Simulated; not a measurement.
## Lattice dynamics of MgI2 monolayer (1T)

The cell holds 3 atoms: 1 Mg and 2 I. Cell: a = 4.071 Å, b = 4.071 Å, c = 30.400 Å, α = 90.0°, β = 90.0°, γ = 120.0°. Vacuum lies along c.

- method: DFT LDA, scalar-relativistic, plane waves, PAW
- program: unnamed code
- settings of one run: cutoff 420 eV, 6×6×1 k-mesh, 3×3×1 q-mesh, fixed occupations
- cost: 4 runs, 7.9 min in all on 4 threads of Intel Xeon 6975P-C (Granite Rapids), shared host (the runs of this entry)
- notes: Values taken over the cell’s volume include its vacuum. The program’s warnings: phonon interpolation lacks quadrupole term, symmetry narrowed by fft grid and vibrations at or below zero. In a sheet or slab the interpolated bending branch near Γ is rough, since the rotational sum rule isn’t imposed. Spin-orbit coupling is left out, which can matter for the heavy elements here. The starting cell was built on a prototype and not taken from a measurement. These are harmonic frequencies at zero temperature: anharmonic shifts, linewidths and thermal expansion are left out.
- space group after relaxation (within 0.01 Å): P-3m1
- area per atom: 4.79 Å²
- gap on the k-mesh: 3.52 eV
- highest optical mode at the zone centre (no LO-TO term): 297 cm⁻¹
- lowest optical zone-centre mode: 64.6 cm⁻¹
- largest Born charge (third of the trace): 1.76 e
- lowest mode on the q mesh (acoustic modes at Γ apart): 40.5 cm⁻¹
- highest frequency on the path or at a solved wavevector: 297 cm⁻¹
- imaginary modes on the 3×3×1 q mesh: none

No mode is imaginary at the 3 irreducible wavevectors solved, but between them the interpolated path dips to 6.8i cm⁻¹, so stability is not settled. Without the field, the optical modes at Γ span 65 to 297 cm⁻¹.

[Hosts, paths, dates, database ids (printed as entryN), source tags and the programs' standing remarks are cut or masked in the printed files.]
